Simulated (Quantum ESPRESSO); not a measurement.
# O K ELNES/XANES of MgO (Periclase, Fm-3m) from DFT, part 2 of 4

What does one-electron theory with a core hole give for the O K edge of MgO (Periclase, Fm-3m)?

Quantum ESPRESSO 7.5; X-ray absorption near-edge structure, plane-wave PAW PBE, one-electron final states by a Lanczos continued fraction.

So far. Step 2 (Ground state of the crystal): The mesh shows a gap of 4.71 eV, so the hole is first treated in a charged cell, without the excited electron. Step 3 (Spectrum without a core hole, O atom 2): Main maxima below 24 eV (height): 5.7 eV (1.61), 7.4 eV (4.03), 12.9 eV (1.35) and 17.6 eV (0.84). A K edge sees empty p states on the absorber.

The database entry behind the starting cell differs from later determinations by our own check (about 0.1 % long), so it need not match the best structure at ambient conditions.

### Step 6. The atom with a core hole

Level of this step: all-electron atom with a core hole and its PAW potential, PBE, scalar-relativistic (Quantum ESPRESSO).

The final state has one core electron fewer, so a PAW data set is made for an atom with that hole.

Contents of O.pbe-n-kjpaw-1sch.ld1.in:

```
&input
   title='O', zed=8., rel=1, iswitch=3, dft='PBE',
   config='1s1 2s2 2p5'
/
&inputp
   file_pseudopw='O.pbe-n-kjpaw-1sch.UPF', author='',
   lpaw=.true.,
   pseudotype=3,
   lloc=-1,
   rcloc=1.1,
   which_augfun='PSQ',
   rmatch_augfun_nc=.true.,
   nlcc=.true.,
   new_core_ps=.true.,
   rcore=0.7,
   tm=.true.,
   zval=7,
   lgipaw_reconstruction=.true., use_paw_as_gipaw=.true.
/
4
2S  1  0  2.00  0.00  1.00  1.30  0.0
2S  1  0  0.00  1.00  1.00  1.30  0.0
2P  2  1  5.00  0.00  0.90  1.35  0.0
2P  2  1  0.00  0.05  0.90  1.35  0.0
```

The run is started by

```bash
$ ld1.x < O.pbe-n-kjpaw-1sch.ld1.in > O.pbe-n-kjpaw-1sch.ld1.out
```

Log:

```text
     [... banner and references ...]
PAW data will be used for GIPAW calculation
     --------------------------- All-electron run ----------------------------

     O
     scalar relativistic calculation

     atomic number is  8.00
     dft =PBE   lsd =0 sic =0 latt =0  beta=0.20 tr2=1.0E-14
     Exchange-correlation= PBE
                           (   1   4   3   4   0   0   0)
     mesh =1095 r(mesh) =  99.04343 a.u. xmin = -7.00 dx = 0.01250
     1 Ry =  13.60569312 eV, c = 137.03599908

     n l     nl                  e(Ry)          e(Ha)          e(eV)
     1 0     1S 1( 1.00)       -42.2555       -21.1277      -574.9151
     2 0     2S 1( 2.00)        -1.9484        -0.9742       -26.5092
     2 1     2P 1( 5.00)        -0.8534        -0.4267       -11.6109

     final scf error:  8.9E-15 reached in  28 iterations

     Etot =    -110.691273 Ry,     -55.345636 Ha,   -1506.031488 eV

     Ekin =     110.377054 Ry,      55.188527 Ha,    1501.756329 eV
     Encl =    -271.747232 Ry,    -135.873616 Ha,   -3697.309445 eV
     Eh   =      64.143532 Ry,      32.071766 Ha,     872.717207 eV
     Exc  =     -13.464627 Ry,      -6.732313 Ha,    -183.195579 eV

     normalization and overlap integrals

     s(1S/1S) =  1.000000  <r> =   0.1922  <r2> =    0.0497  r(max) =   0.1266
     s(1S/2S) = -0.000243
     s(2S/2S) =  1.000000  <r> =   1.0648  <r2> =    1.3830  r(max) =   0.8151
     s(2P/2P) =  1.000000  <r> =   1.0977  <r2> =    1.6069  r(max) =   0.7104

     ------------------------ End of All-electron run ------------------------

     --------------------- Generating PAW atomic setup --------------------

      Generating local potential from pseudized AE potential:
      Matching radius rcloc =   1.1000

[...]
(   1   4   3   4   0   0   0)
     mesh =1095 r(mesh) =  99.04343 a.u. xmin = -7.00 dx = 0.01250
     1 Ry =  13.60569312 eV, c = 137.03599908

     n l     nl                  e(Ry)          e(Ha)          e(eV)
[...]
final scf error:  8.9E-15 reached in  28 iterations

     Etot =    -110.691273 Ry,     -55.345636 Ha,   -1506.031488 eV

     Ekin =     110.377054 Ry,      55.188527 Ha,    1501.756329 eV
     Encl =    -271.747232 Ry,    -135.873616 Ha,   -3697.309445 eV
     Eh   =      64.143532 Ry,      32.071766 Ha,     872.717207 eV
     Exc  =     -13.464627 Ry,      -6.732313 Ha,    -183.195579 eV

     normalization and overlap integrals

     s(1S/1S) =  1.000000  <r> =   0.1922  <r2> =    0.0497  r(max) =   0.1266
     s(1S/2S) = -0.000243
     s(2S/2S) =  1.000000  <r> =   1.0648  <r2> =    1.3830  r(max) =   0.8151
     s(2P/2P) =  1.000000  <r> =   1.0977  <r2> =    1.6069  r(max) =   0.7104

     ------------------------ End of All-electron run ------------------------

     ---------------------- Testing the pseudopotential ----------------------

     O
     scalar relativistic calculation

     atomic number is  8.00   valence charge is  7.00
     dft = SLA  PW   PBX  PBC   lsd =0 sic =0 latt =0  beta=0.20 tr2=1.0E-14
     mesh =1095 r(mesh) =  99.04343 xmin = -7.00 dx = 0.01250

     n l     nl             e AE (Ry)        e PS (Ry)    De AE-PS (Ry)
     1 0     2S   1( 2.00)       -1.94839       -1.94839        0.00000
     2 1     2P   1( 5.00)       -0.85338       -0.85339        0.00001

     eps = 6.1E-18  iter =  4

     Etot =    -110.691273 Ry,     -55.345636 Ha,   -1506.031488 eV
     Etotps =   -51.563652 Ry,     -25.781826 Ha,    -701.559225 eV

     Ekin =      48.398334 Ry,      24.199167 Ha,     658.492884 eV
     Encl =    -128.343327 Ry,     -64.171663 Ha,   -1746.199920 eV
     Ehrt =      41.845963 Ry,      20.922981 Ha,     569.343330 eV
     Ecxc =     -13.464622 Ry,      -6.732311 Ha,    -183.195520 eV
     (Ecc =      -0.076871 Ry,      -0.038436 Ha,      -1.045890 eV)

     ---------------------- End of pseudopotential test ----------------------
```

Elapsed: 1.4 s, on 1 MPI rank of AMD EPYC 7571, shared host; peak memory 0.12 GiB.

Removing the core electron and adding it to the valence shell costs the free atom 534.9 eV.

### Step 7. Supercell with FCH, O atom 2

The holes are 6.0 Å apart. The excited electron is left out and a uniform background balances the charge.

Contents of scf.in:

```
&control
   calculation='scf', prefix='x', pseudo_dir='../pp', outdir='tmp', tprnfor=.true.
/
&system
   ibrav=0, nat=16, ntyp=3, nbnd=68
   ecutwfc=58, ecutrho=430
   occupations='fixed'
   tot_charge=1
/
&electrons
   conv_thr=1.6e-07, electron_maxstep=120
   mixing_beta=0.5
/
ATOMIC_SPECIES
Mg 1.0 Mg.pbe-spnl-kjpaw.UPF
Oh 1.0 O.pbe-n-kjpaw-1sch.UPF
O 1.0 O.pbe-n-kjpaw.UPF
CELL_PARAMETERS angstrom
  0.00000000 4.21700000 4.21700000
  4.21700000 0.00000000 4.21700000
  4.21700000 4.21700000 0.00000000
ATOMIC_POSITIONS crystal
Mg   0.00000000 0.00000000 0.00000000
Mg   0.00000000 0.00000000 0.50000000
Mg   0.00000000 0.50000000 0.00000000
Mg   0.50000000 0.00000000 0.00000000
Mg   0.00000000 0.50000000 0.50000000
Mg   0.50000000 0.00000000 0.50000000
Mg   0.50000000 0.50000000 0.00000000
Mg   0.50000000 0.50000000 0.50000000
Oh   0.25000000 0.25000000 0.25000000
O    0.25000000 0.25000000 0.75000000
O    0.25000000 0.75000000 0.25000000
O    0.75000000 0.25000000 0.25000000
O    0.25000000 0.75000000 0.75000000
O    0.75000000 0.25000000 0.75000000
O    0.75000000 0.75000000 0.25000000
O    0.75000000 0.75000000 0.75000000
K_POINTS automatic
4 4 4 0 0 0
```

The run is started by

```bash
$ OMP_NUM_THREADS=1 mpirun --oversubscribe --bind-to none -np 8 pw.x -nk 8 -in scf.in > scf.out
```

Log:

```text
     [... banner and references ...]
[banner, memory and clock lines left out]
using ibrav=0 with symmetry is DISCOURAGED, use correct ibrav instead

     G-vector sticks info

     bravais-lattice index     =            0
     lattice parameter (alat)  =      11.2698  a.u.
     unit-cell volume          =    1012.1326 (a.u.)^3
     number of atoms/cell      =           16
     number of atomic types    =            3
     number of electrons       =       128.00
     number of Kohn-Sham states=           68
     kinetic-energy cutoff     =      58.0000  Ry
     charge density cutoff     =     430.0000  Ry
     scf convergence threshold =      1.6E-07
     mixing beta               =       0.5000
     number of iterations used =            8  plain     mixing
     Exchange-correlation= SLA  PW   PBX  PBC
                           (   1   4   3   4   0   0   0)

     celldm(1)=  11.269833  celldm(2)=   0.000000  celldm(3)=   0.000000
     celldm(4)=   0.000000  celldm(5)=   0.000000  celldm(6)=   0.000000

     crystal axes: (cart. coord. in units of alat)
               a(1) = (   0.000000   0.707107   0.707107 )
               a(2) = (   0.707107   0.000000   0.707107 )
               a(3) = (   0.707107   0.707107   0.000000 )

     reciprocal axes: (cart. coord. in units 2 pi/alat)
               b(1) = ( -0.707107  0.707107  0.707107 )
               b(2) = (  0.707107 -0.707107  0.707107 )
               b(3) = (  0.707107  0.707107 -0.707107 )

     PseudoPot. #1 for Mg:     Pseudo is Projector augmented-wave + core cor, Zval = 10.0

     ../pp/O.pbe-n-kjpaw-1sch.UPF
     Pseudo is Projector augmented-wave + core cor, Zval =  7.0
     Shape of augmentation charge: PSQ
[...]
total energy              =   -1477.42975011 Ry
     estimated scf accuracy    <       0.00000061 Ry

     iteration # 13     ecut=    58.00 Ry     beta= 0.50
     Davidson diagonalization with overlap
     ethr =  4.76E-10,  avg # of iterations =  2.0

     End of self-consistent calculation

          k = 0.0000 0.0000 0.0000 (  7631 PWs)   bands (ev):

   -64.6232 -64.6174 -64.6174 -64.6174 -64.6145 -64.6145 -63.9342 -63.9342
   -31.4782 -31.4296 -31.4296 -31.4296 -31.3974 -31.3974 -31.3711 -31.3711
   -31.3711 -31.3387 -31.3387 -31.3387 -31.3382 -31.3382 -31.3382 -31.3186
[...]
4.7483   4.7483   6.6015   6.6015   6.6015   7.1620   7.1620   7.1620
     7.3200   7.3200   7.3200   7.3996   7.3996   8.0274   8.0274   8.0274
    12.0629  15.2814  15.7287  15.7287

     [... bands of 7 further k-points ...]

     highest occupied, lowest unoccupied level (ev):     8.0274   12.0629

!    total energy              =   -1477.42975002 Ry
     total all-electron energy =     -4372.647751 Ry
     estimated scf accuracy    <       0.00000015 Ry

     The total energy is the sum of the following terms:
     one-electron contribution =    -716.19853188 Ry
     hartree contribution      =     400.65414635 Ry
     xc contribution           =    -203.63257153 Ry
     ewald contribution        =    -767.17255204 Ry
     one-center paw contrib.   =    -191.08024091 Ry

     convergence has been achieved in  13 iterations

     Forces acting on atoms (cartesian axes, Ry/au):

     atom    1 type  1   force =    -0.00000000    0.00000000    0.00000000
     atom    2 type  1   force =    -0.00000000    0.00000000   -0.07939994
     atom    3 type  1   force =    -0.00000000   -0.07939994    0.00000000
[...]
atom   15 type  3   force =     0.00000000    0.00000000   -0.00000000
     atom   16 type  3   force =    -0.00000000    0.00000000    0.00000000

     Total force =     0.194489     Total SCF correction =     0.000082

     XML data file, charge density, pseudopotentials, collected wavefunctions
```

Wall time 67 s (8 MPI ranks); peak memory 0.21 GiB; 8.8 min of CPU time.

Energy with the hole: -59492.903 eV, cores included.

### Step 8. Spectrum with FCH, O atom 2

The Lanczos recursion gives the spectrum without computing empty bands; each polarisation needs a run of its own on the full k mesh. xe0 is set between filled and empty states, and states below it are cut. The file of filecore holds the core orbital, taken from the hole-free data set.

Contents of xspectra.in:

```
&input_xspectra
   calculation='xanes_dipole', edge='K'
   prefix='x', outdir='tmp', xiabs=2, xe0=10.0451
   xonly_plot=.false., x_save_file='xanes.sav'
   xniter=3000, xcheck_conv=20, xerror=0.005
   xcoordcrys=.false., xepsilon(1)=1, xepsilon(2)=0, xepsilon(3)=0
/
&plot
   xnepoint=413, xemin=-10, xemax=45, terminator=.true., cut_occ_states=.true.
   xgamma=0.4
/
&pseudos
   filecore='../O.wfc'
/
&cut_occ
   cut_desmooth=0.1, cut_stepl=0.05, cut_stepu=0.05, cut_ierror=1e-5
/
5 5 5 0 0 0
```

The run is started by

```bash
$ OMP_NUM_THREADS=1 mpirun --oversubscribe --bind-to none -np 8 xspectra.x -nk 8 -in xspectra.in > xspectra.out
```

Log:

```text
     [... banner and references ...]
Reading input_file

     calculation: xanes_dipole

     xepsilon  [cartesian coordinates]:   1.000000   0.000000   0.000000

     xonly_plot: FALSE
        => complete calculation: Lanczos + spectrum plot

     filecore (core-wavefunction file): ../O.wfc

     main plot parameters:
        cut_occ_states: TRUE
        gamma_mode:  constant
        -> using xgamma [eV]:  0.40
        xemin [eV]: -10.00
        xemax [eV]:  45.00
        xnepoint:  413
        xe0 [eV]:  10.045100 (energy zero read in input file)

     WARNING: variable ef_r is obsolete

                      Reading SCF save directory: x.save

     tmp/x.save/

     Exchange-correlation= PBE
                           (   1   4   3   4   0   0   0)

     G-vector sticks info

                           Getting the Fermi energy

     From SCF save directory:
        ehomo [eV]:    8.0274 (highest occupied level)
        elumo [eV]:   12.0629 (lowest occupied level)
        ef    [eV]:    8.0274

     -> ef (in eV) will be written in x_save_file

                           Energy zero of the spectrum

     -> ef will NOT be used as energy zero of the spectrum
       (because xe0 read in input file)

     G-vector sticks info

     bravais-lattice index     =            0
     lattice parameter (alat)  =      11.2698  a.u.
     unit-cell volume          =    1012.1326 (a.u.)^3
     number of atoms/cell      =           16
     number of atomic types    =            3
     number of electrons       =       128.00
     number of Kohn-Sham states=           68
     kinetic-energy cutoff     =      58.0000  Ry
     charge density cutoff     =     430.0000  Ry
     Exchange-correlation= PBE
                           (   1   4   3   4   0   0   0)

     celldm(1)=  11.269833  celldm(2)=   0.000000  celldm(3)=   0.000000
     celldm(4)=   0.000000  celldm(5)=   0.000000  celldm(6)=   0.000000

     crystal axes: (cart. coord. in units of alat)
               a(1) = (   0.000000   0.707107   0.707107 )
               a(2) = (   0.707107   0.000000   0.707107 )
               a(3) = (   0.707107   0.707107   0.000000 )

     reciprocal axes: (cart. coord. in units 2 pi/alat)
               b(1) = ( -0.707107  0.707107  0.707107 )
               b(2) = (  0.707107 -0.707107  0.707107 )
               b(3) = (  0.707107  0.707107 -0.707107 )

     PseudoPot. #1 for Mg:     Pseudo is Projector augmented-wave + core cor, Zval = 10.0

     ../pp/O.pbe-n-kjpaw-1sch.UPF
     Pseudo is Projector augmented-wave + core cor, Zval =  7.0
     Shape of augmentation charge: PSQ
     Using radial grid of 1095 points,  4 beta functions with:
                l(1) =   0
                l(2) =   0
                l(3) =   1
                l(4) =   1
     Q(r) pseudized with 0 coefficients

     ../pp/O.pbe-n-kjpaw.UPF
     Pseudo is Projector augmented-wave + core cor, Zval =  6.0
     Shape of augmentation charge: PSQ
     Using radial grid of 1095 points,  4 beta functions with:
                l(1) =   0
                l(2) =   0
                l(3) =   1
                l(4) =   1
     Q(r) pseudized with 0 coefficients

     atomic species   valence    mass     pseudopotential
     Mg               10.00     1.00000     Mg( 1.00)
     Oh                7.00     1.00000     O ( 1.00)
     O                 6.00     1.00000     O ( 1.00)

     48 Sym. Ops., with inversion, found

   Cartesian axes

     site n.     atom                  positions (alat units)
         1        Mg     tau(   1) = (   0.0000000   0.0000000   0.0000000  )
         2        Mg     tau(   2) = (   0.3535534   0.3535534   0.0000000  )
         3        Mg     tau(   3) = (   0.3535534   0.0000000   0.3535534  )
         4        Mg     tau(   4) = (   0.0000000   0.3535534   0.3535534  )
         5        Mg     tau(   5) = (   0.7071068   0.3535534   0.3535534  )
         6        Mg     tau(   6) = (   0.3535534   0.7071068   0.3535534  )
         7        Mg     tau(   7) = (   0.3535534   0.3535534   0.7071068  )
[...]
12        O      tau(  12) = (   0.3535534   0.7071068   0.7071068  )
        13        O      tau(  13) = (   1.0606602   0.7071068   0.7071068  )
        14        O      tau(  14) = (   0.7071068   1.0606602   0.7071068  )
        15        O      tau(  15) = (   0.7071068   0.7071068   1.0606602  )
        16        O      tau(  16) = (   1.0606602   1.0606602   1.0606602  )

     number of k points=   125

     Number of k-points >= 100: set verbosity='high' to print them.

     Dense  grid:   152341 G-vectors     FFT dimensions: (  80,  80,  80)

     Smooth grid:    60495 G-vectors     FFT dimensions: (  60,  60,  60)

     The potential is recalculated from file :
     tmp/x.save/charge-density

     Starting wfcs are   72 atomic wfcs
     Checking if some PAW data can be deallocated...

               Reading core wavefunction file for the absorbing atom

     ../O.wfc successfully read

                              Attributing the PAW radii
                     for the absorbing atom [units: Bohr radius]

        PAW proj 1: r_paw(l= 0)= 1.95  (1.5*r_cut)
        PAW proj 2: r_paw(l= 0)= 1.95  (1.5*r_cut)
        PAW proj 3: r_paw(l= 1)= 2.03  (1.5*r_cut)
        PAW proj 4: r_paw(l= 1)= 2.03  (1.5*r_cut)

        NB: The calculation will not necessary use all these r_paw values.
            - For a edge in the electric-dipole approximation,
              only the r_paw(l=1) values are used.
            - For a K edge in the electric-quadrupole approximation,
              only the r_paw(l=2) values are used.

            - For a L2 or L3 edge in the electric-quadrupole approximation,

              all projectors (s, p and d) are used.

                          Starting XANES calculation
                     in the electric dipole approximation

     Method of calculation based on the Lanczos recursion algorithm
        - STEP 1: Construction of a kpoint-dependent Lanczos basis,
          in which the Hamiltonian is tridiagonal (each 'iter'
          corresponds to the calculation of one more Lanczos vector)
        - STEP 2: Calculation of the cross-section as a continued fraction
          averaged over the k-points.

     ... Begin STEP 1 ...

        Radial transition matrix element(s) used in the calculation of the
        initial vector of the Lanczos basis (|tilde{phi}_abs> normalized)
        | For PAW proj. (l=1) #1: radial matrix element =   0.158955460
        | For PAW proj. (l=1) #2: radial matrix element =   0.203554481

NB: the    16 k-point are not all listed below because npool=  8
        |-------------------------------------------------------------
        ! k-point #     1:  ( 0.0000,  0.0000,  0.0000),  0.0160,   1
        |-------------------------------------------------------------
 okvan= T
        |   Norm of the initial Lanczos vector: 0.11010682E+00
        |   Estimated error at iter     20:   1.00555046
        |   Estimated error at iter     40:   1.07335771
        |   Estimated error at iter     60:   0.53671013
        |   Estimated error at iter     80:   0.28136539
        |   Estimated error at iter    100:   0.23501622
[...]
!   => CONVERGED at iter    160 with error=  0.00265388
        |-------------------------------------------------------------
        ! k-point #     2:  ( 0.1414,  0.1414, -0.1414),  0.0160,   1
        |-------------------------------------------------------------
 okvan= T
        |   Norm of the initial Lanczos vector: 0.11010437E+00
[...]
!   => CONVERGED at iter    700 with error=  0.00135310
        |-------------------------------------------------------------
     [... 13 further k-points ...]
        ! k-point #    16:  ( 0.4243, -0.4243,  0.4243),  0.0160,   1
        |-------------------------------------------------------------
 okvan= T
        |   Norm of the initial Lanczos vector: 0.11010272E+00
[...]
|   Estimated error at iter    760:   0.00937891
        |   Estimated error at iter    780:   0.00716913
        |   Estimated error at iter    800:   0.00698122
        !   => CONVERGED at iter    820 with error=  0.00442682

     Results of STEP 1 successfully written in x_save_file
     x_save_file name:
     ->  xanes.sav
     x_save_file version:  2

     ... End STEP 1 ...

     ... Begin STEP 2 ...

     The spectrum is calculated using the following parameters:
        xe0 [eV]:   10.0451
        the occupied states are elimintate from the spectrum
        xemin [eV]: -10.00
        xemax [eV]:  45.00
        xnepoint:  413
        constant broadening parameter [eV]:    0.400
        Core level energy [eV]:  -543.1
         (from electron binding energy of neutral atoms in X-ray data booklet)

     Cross-section successfully written in xanes.dat

     ... End STEP 2 ...

                                END JOB XSpectra
```

Elapsed: 6.5 min, on 8 MPI ranks; peak memory 0.17 GiB; 52 min of CPU time.

The O K spectrum, O atom 2, full core hole (charged cell) (energy from the lowest empty level; intensity scaled to a mean of 1 over the first 20 eV; the points at xe0, where the cut of filled states can leave a spike, are interpolated):

```csv
E (eV),intensity
-2.0,0.04
-1.0,0.06
0.0,0.10
1.0,0.22
2.0,0.46
3.0,1.15
4.0,2.06
5.0,2.46
6.0,2.12
7.0,3.31
8.0,1.00
9.0,0.50
10.0,0.39
11.0,0.35
12.0,0.78
13.0,1.06
14.0,1.20
15.0,0.64
16.0,0.48
17.0,0.49
18.0,0.54
19.0,0.41
20.0,0.40
21.0,0.57
22.0,1.04
23.0,1.49
24.0,1.56
25.0,1.13
26.0,0.45
27.0,0.33
28.0,0.34
29.0,0.38
30.0,0.36
31.0,0.46
32.0,0.58
```

Main maxima below 24 eV (height): 4.5 eV (2.48), 6.9 eV (3.32), 12.5 eV (1.26), 14.0 eV (1.20), 18.0 eV (0.54) and 22.8 eV (1.55). 

The hole costs E(hole) − E(ground) = 527.84 eV, and the lowest empty level of the hole cell lies at 12.06 eV, which puts the zero at 539.90 eV. One term is added: -8.91 eV, since the hole is spin-paired here and a spin-polarised one costs that much less in the free atom (computed apart). The photon energy is then 530.99 eV. The functional and the charged cell's background leave an error of a few eV in such absolute values.

(Part 2 of 4 ends here.)

[Banner, clock and machine lines of the logs are left out without a mark of their own.]

[Logs are printed without paths, hosts, clocks, repeated set-up lines and the standing remarks that a program may print on its own settings, such as how far it seeks lower states.]

[Hosts, paths, dates, database ids (printed as entryN), source tags and the programs' standing remarks are cut or masked in the printed files.]

[Lists of maxima count a maximum above −3 eV only where it reaches 4 % of the highest in the window and stands out from its surroundings by 2 % of it (1.5 % where it reaches 55 %); shoulders and weaker maxima are passed over, and of the rest the first, up to two pre-edge ones and the few strongest are named.]
